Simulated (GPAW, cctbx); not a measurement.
## Reading charge transfer from structure factors

(CdO)1(YN)1, P4/mmm (no. 123), a = 3.5019 Å, b = 3.5019 Å, c = 4.6032 Å, α = 90.00°, β = 90.00°, γ = 90.00°.

```
atom  mult.    x    y    z
 Cd1      1    0    0    0
  Y1      1  1/2  1/2  1/2
  O1      1  1/2  1/2    0
  N1      1    0    0  1/2
```

The cell is a (CdO)1(YN)1 superlattice along [001] of the rock-salt type, started at the mean lattice constant and relaxed freely, with no substrate.

Absolute values of the static structure factors of the conventional cell from DFT (PBE, GPAW) against free spherical atoms, in electrons:

```csv
hkl,d (Å),free atoms,crystal
001,4.603,10.46,10.11
100,3.502,8.03,7.93
101,2.787,60.88,60.13
110,2.476,79.38,79.97
002,2.302,77.31,77.92
111,2.181,8.79,8.87
102,1.923,6.35,6.42
200,1.751,68.68,68.80
112,1.686,67.39,67.51
201,1.637,7.47,7.65
```

**Question.** Which way does charge move, and which reflections show it best?

Project each element's phase sum on the total phase. At low angle |F| should rise if density moves to atoms that scatter in phase and fall if it moves to atoms that scatter against it.

| hkl | Cd in phase | Y in phase | O in phase | N in phase | change (e) | (%) |
| --- | --- | --- | --- | --- | --- | --- |
| 001 | +1.0 | -1.0 | +1.0 | -1.0 | -0.35 | -3.4 |
| 100 | +1.0 | -1.0 | -1.0 | +1.0 | -0.09 | -1.1 |
| 101 | +1.0 | +1.0 | -1.0 | -1.0 | -0.75 | -1.2 |
| 110 | +1.0 | +1.0 | +1.0 | +1.0 | +0.59 | +0.7 |
| 002 | +1.0 | +1.0 | +1.0 | +1.0 | +0.61 | +0.8 |
| 111 | +1.0 | -1.0 | +1.0 | -1.0 | +0.08 | +0.9 |
| 102 | +1.0 | -1.0 | -1.0 | +1.0 | +0.06 | +1.0 |
| 200 | +1.0 | +1.0 | +1.0 | +1.0 | +0.12 | +0.2 |

Low-angle reflections that set elements apart and change by more than 0.05 e: 001, 100, 101, 111 and 102. The real-space density gives Voronoi charges Cd +0.57, Y +0.34, O -0.36, N -0.56 e. The signs that these charges predict hold for 001, 100 and 101 and fail for 111 and 102, so the simple rule can't give the direction here. The reflections see the density near the nuclei and the atoms' change of size and shape; Voronoi cells count what crosses the midplanes.

Measured cost of the runs behind these results (YCdNO), on shared hosts:

| program | run | level | atoms | k-mesh | cutoff | hardware | wall time |
| --- | --- | --- | --- | --- | --- | --- | --- |
| GPAW | relaxation | PBE | 4 | 7×7×5 | 900 eV | 4 MPI ranks of Arm Neoverse N1 | 3 min |
| GPAW | SCF and density | PBE | 4 | 7×7×6 | 550 eV | 4 MPI ranks of Arm Neoverse N1 | 24 s |
| cctbx | structure factors | – | – | – | – | 1 thread of Arm Neoverse N1 | 0.53 s |

Each time is that of one step. Some steps read the files of earlier runs, which need not all be listed here.

[Outputs are excerpts: Python notices, other lines and further rows are left out; steps that failed or that the build refused (PBEsol, TPSS) are not shown.]

[Logs are printed without paths, hosts, clocks, repeated set-up lines and the standing remarks that a program may print on its own settings, such as how far it seeks lower states.]
